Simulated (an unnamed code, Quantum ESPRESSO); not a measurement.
# STM maps of 1T-HfTe2, 1 layer, part 5 of 5

Aim: filled- and empty-state images of 1T-HfTe2, 1 layer in the Tersoff-Hamann picture.

Quantum ESPRESSO 7.5; plane-wave DFT, LDA, GBRV ultrasoft pseudopotentials; geometry and cross-check by the unnamed code with PAW datasets.

So far. Step 2 (Geometry from the unnamed code): The relaxation lowers the energy by 41 meV an atom. Step 4 (Electrostatic potential): The vacuum is flat to 0.1 meV/Å, so its level is well defined. Inside the slab the curve depends on the local part of the pseudopotentials; only the vacuum level has a meaning of its own.

## 11. SCF with pw.x, with nosym = True

A sensitivity test on the input.

Level of this step: plane-wave DFT, LDA, GBRV ultrasoft pseudopotentials (Quantum ESPRESSO 7.5).

Input file scf.w0.in:

```
&control
  prefix = 'scf.w0'
  outdir = './out'
  pseudo_dir = './pseudo'
  calculation = 'scf'
  tprnfor = .true.
/
&system
  ibrav = 0
  nat = 3
  ntyp = 2
  ecutwfc = 40
  ecutrho = 200
  occupations = 'smearing'
  smearing = 'gaussian'
  degauss = 0.01
  nosym = .true.
/
&electrons
  conv_thr = 1e-07
  mixing_beta = 0.4
  electron_maxstep = 120
  mixing_mode = 'local-TF'
/
ATOMIC_SPECIES
  Te  127.6000  te_lda_v1.uspp.F.UPF
  Hf  178.4900  hf_lda_v1.uspp.F.UPF
CELL_PARAMETERS angstrom
  3.96999999998602 0.00000000000000 0.00000000000000
  -1.98499999999301 3.43812085301211 0.00000000000000
  0.00000000000000 0.00000000000000 19.79314732990000
ATOMIC_POSITIONS crystal
  Te  0.666666666667 0.333333333333 0.410368856655
  Hf  0.000000000000 0.000000000000 0.500000000000
  Te  0.333333333333 0.666666666667 0.589631143345
K_POINTS automatic
  12 12 1 0 0 0
```

Launch:

```sh
$ OMP_NUM_THREADS=1 mpirun -n 4 pw.x -nk 4 -in scf.w0.in > scf.w0.out
```

Log:

```text
[banner, memory and clock lines left out]
Program PWSCF v.7.5 starts
[citation notice left out]

[...]
bravais-lattice index     =            0
     lattice parameter (alat)  =       7.5022  a.u.
     unit-cell volume          =    1823.1529 (a.u.)^3
     number of atoms/cell      =            3
     number of atomic types    =            2
     number of electrons       =        24.00
     number of Kohn-Sham states=           16
     kinetic-energy cutoff     =      40.0000  Ry
     charge density cutoff     =     200.0000  Ry
     scf convergence threshold =      1.0E-07
     mixing beta               =       0.4000
     number of iterations used =            8  local-TF  mixing
     Exchange-correlation= SLA  PZ   NOGX NOGC
                           (   1   1   0   0   0   0   0)

[...]
PseudoPot. # 1 for Te read from file:
     ./pseudo/te_lda_v1.uspp.F.UPF
     Pseudo is Ultrasoft + core correction, Zval =  6.0
     Generated by new atomic code, or converted to UPF format
     Using radial grid of  891 points,  5 beta functions with:
                l(1) =   0
                l(2) =   0
                l(3) =   1
                l(4) =   1
                l(5) =   2
     Q(r) pseudized with  6 coefficients,  rinner =    1.800   1.800   1.800
                                                       1.800   1.800

     PseudoPot. # 2 for Hf read from file:
     ./pseudo/hf_lda_v1.uspp.F.UPF
     Pseudo is Ultrasoft + core correction, Zval = 12.0
     Generated by new atomic code, or converted to UPF format
     Using radial grid of  921 points,  8 beta functions with:
                l(1) =   0
                l(2) =   0
                l(3) =   0
                l(4) =   1
                l(5) =   1
                l(6) =   2
                l(7) =   2
                l(8) =   3
     Q(r) pseudized with  6 coefficients,  rinner =    1.200   1.200   1.200
                                                       1.200   1.200   1.200
                                                       1.200

     atomic species   valence    mass     pseudopotential
     Te                6.00   127.60000     Te( 1.00)
     Hf               12.00   178.49000     Hf( 1.00)

     No symmetry found

[...]
number of k points=    74  Gaussian smearing, width (Ry)=  0.0100
[...]
Dense  grid:    86941 G-vectors     FFT dimensions: (  36,  36, 180)

     Smooth grid:    62143 G-vectors     FFT dimensions: (  32,  32, 160)

     Check: negative core charge=   -0.000010

     Initial potential from superposition of free atoms

     starting charge      21.9996, renormalised to      24.0000

     negative rho (up, down):  1.154E-01 0.000E+00
     Starting wfcs are   21 randomized atomic wfcs

     Self-consistent Calculation

     iteration #  1     ecut=    40.00 Ry     beta= 0.40
     Davidson diagonalization with overlap
     ethr =  1.00E-02,  avg # of iterations =  2.8

     negative rho (up, down):  1.056E-01 0.000E+00

     total energy              =    -212.11625869 Ry
     estimated scf accuracy    <       1.12572651 Ry

     iteration #  2     ecut=    40.00 Ry     beta= 0.40
[...]
negative rho (up, down):  8.512E-02 0.000E+00

[...]
total energy              =    -211.59309748 Ry
     estimated scf accuracy    <       0.70027444 Ry

     iteration #  3     ecut=    40.00 Ry     beta= 0.40
[...]
negative rho (up, down):  8.622E-02 0.000E+00

[...]
total energy              =    -211.85816335 Ry
     estimated scf accuracy    <       0.15037998 Ry

     iteration #  4     ecut=    40.00 Ry     beta= 0.40
[...]
negative rho (up, down):  8.814E-02 0.000E+00

[...]
total energy              =    -211.86433511 Ry
     estimated scf accuracy    <       0.15695101 Ry

     iteration #  5     ecut=    40.00 Ry     beta= 0.40
[...]
negative rho (up, down):  8.454E-02 0.000E+00

[...]
total energy              =    -211.75374960 Ry
     estimated scf accuracy    <       0.17091988 Ry

     iteration #  6     ecut=    40.00 Ry     beta= 0.40
[...]
negative rho (up, down):  1.045E-01 0.000E+00

[...]
total energy              =    -212.09065477 Ry
     estimated scf accuracy    <       0.28753199 Ry

[...]
iteration # 25     ecut=    40.00 Ry     beta= 0.40
[...]
negative rho (up, down):  1.111E-01 0.000E+00

[...]
total energy              =    -211.81891933 Ry
     estimated scf accuracy    <       0.00000074 Ry

     iteration # 26     ecut=    40.00 Ry     beta= 0.40
[...]
negative rho (up, down):  1.111E-01 0.000E+00

[...]
total energy              =    -211.81891932 Ry
     estimated scf accuracy    <       0.00000011 Ry

     iteration # 27     ecut=    40.00 Ry     beta= 0.40
[...]
negative rho (up, down):  1.110E-01 0.000E+00

[...]
total energy              =    -211.81891931 Ry
     estimated scf accuracy    <       0.00000028 Ry

     iteration # 28     ecut=    40.00 Ry     beta= 0.40
[...]
negative rho (up, down):  1.110E-01 0.000E+00

[...]
End of self-consistent calculation

          k = 0.0000 0.0000 0.0000 (  7773 PWs)   bands (ev):

   -63.6852 -32.2754 -32.2754 -32.2713 -12.7277 -11.7670  -5.2217  -2.7801
    -2.7801  -2.1805  -0.4154  -0.4154   0.1288   0.1288   0.1977   2.9068

          k = 0.0000 0.0962 0.0000 (  7817 PWs)   bands (ev):

   -63.6851 -32.2800 -32.2765 -32.2704 -12.6582 -11.7424  -5.1381  -3.1052
    -2.7582  -1.9462  -1.2137  -0.7912   0.0954   0.5040   0.5920   2.8173

[...]
the Fermi energy is    -0.7723 ev

!    total energy              =    -211.81891936 Ry
     estimated scf accuracy    <          9.2E-09 Ry
     smearing contrib. (-TS)   =      -0.00065821 Ry
     internal energy E=F+TS    =    -211.81826115 Ry

     The total energy is F=E-TS. E is the sum of the following terms:
     one-electron contribution =    -561.52362647 Ry
     hartree contribution      =     280.72371652 Ry
     xc contribution           =    -104.03295636 Ry
     ewald contribution        =     173.01460516 Ry

     convergence has been achieved in  28 iterations

     negative rho (up, down):  1.110E-01 0.000E+00

     Forces acting on atoms (cartesian axes, Ry/au):

     atom    1 type  1   force =     0.00000002    0.00000036    0.02180774
     atom    2 type  2   force =     0.00000012   -0.00000007   -0.00000316
     atom    3 type  1   force =    -0.00000014   -0.00000030   -0.02180458

     Total force =     0.030839     Total SCF correction =     0.000063

[...]
```

Beside the run it was changed from:

```
        quantity   this run  unchanged run  difference
free energy (eV)  -2881.943      -2881.943     -8.2e-7
  SCF iterations         28             25
```

The free energy moves by -0.00027 meV an atom.

## 12. Summary of results

```
corrugation, -1 to 0 eV, current set at 3.5 Å  : 0.49 Å
corrugation, 0 to 1 eV, current set at 2.5 Å   : 1.29 Å
corrugation, 0 to 1 eV, current set at 3.5 Å   : 0.58 Å
corrugation, 0 to 2.2 eV, current set at 2.5 Å : 0.79 Å
corrugation, 0 to 2.2 eV, current set at 3.5 Å : 0.31 Å
work function                                  : 5.01 eV
```

What this shows: The largest range of heights, 1.29 Å, belongs to the window 0 to 1 eV. For filled states (-1 to 0 eV) the brightest point lies 0.0 Å, in the plane, from a top Te atom, and the map's contrast (largest over least) is 8.7. For empty states (0 to 1 eV) the brightest point lies 0.0 Å, in the plane, from a top Te atom, and the map's contrast (largest over least) is 8.6. A free electron at the Fermi level would decay with κ = 0.512 √5.01 = 1.15 1/Å; the first window decays with 1.25 1/Å, as deeper states and momentum along the surface both add to κ. Corrugations from the two codes differ by at most 0.11 Å; the cause was not traced. The unnamed code ran under PBE. The images are Tersoff-Hamann maps for an s-wave tip at heights below those of a real microscope, with no tip-induced band bending. Spin-orbit coupling is left out; depending on the atoms that carry the levels of interest, it can split and shift them by tenths of an eV to an eV or more.

[Logs are printed without paths, hosts, clocks, repeated set-up lines and the standing remarks that a program may print on its own settings, such as how far it seeks lower states.]

[Hosts, paths, dates, database ids (printed as entryN), source tags and the programs' standing remarks are cut or masked in the printed files.]

[Maps of the electrostatic potential energy from the unnamed code leave out the sawtooth potential of an applied field or a dipole correction, so their vacuum need not be flat; planar profiles and work functions include it.]
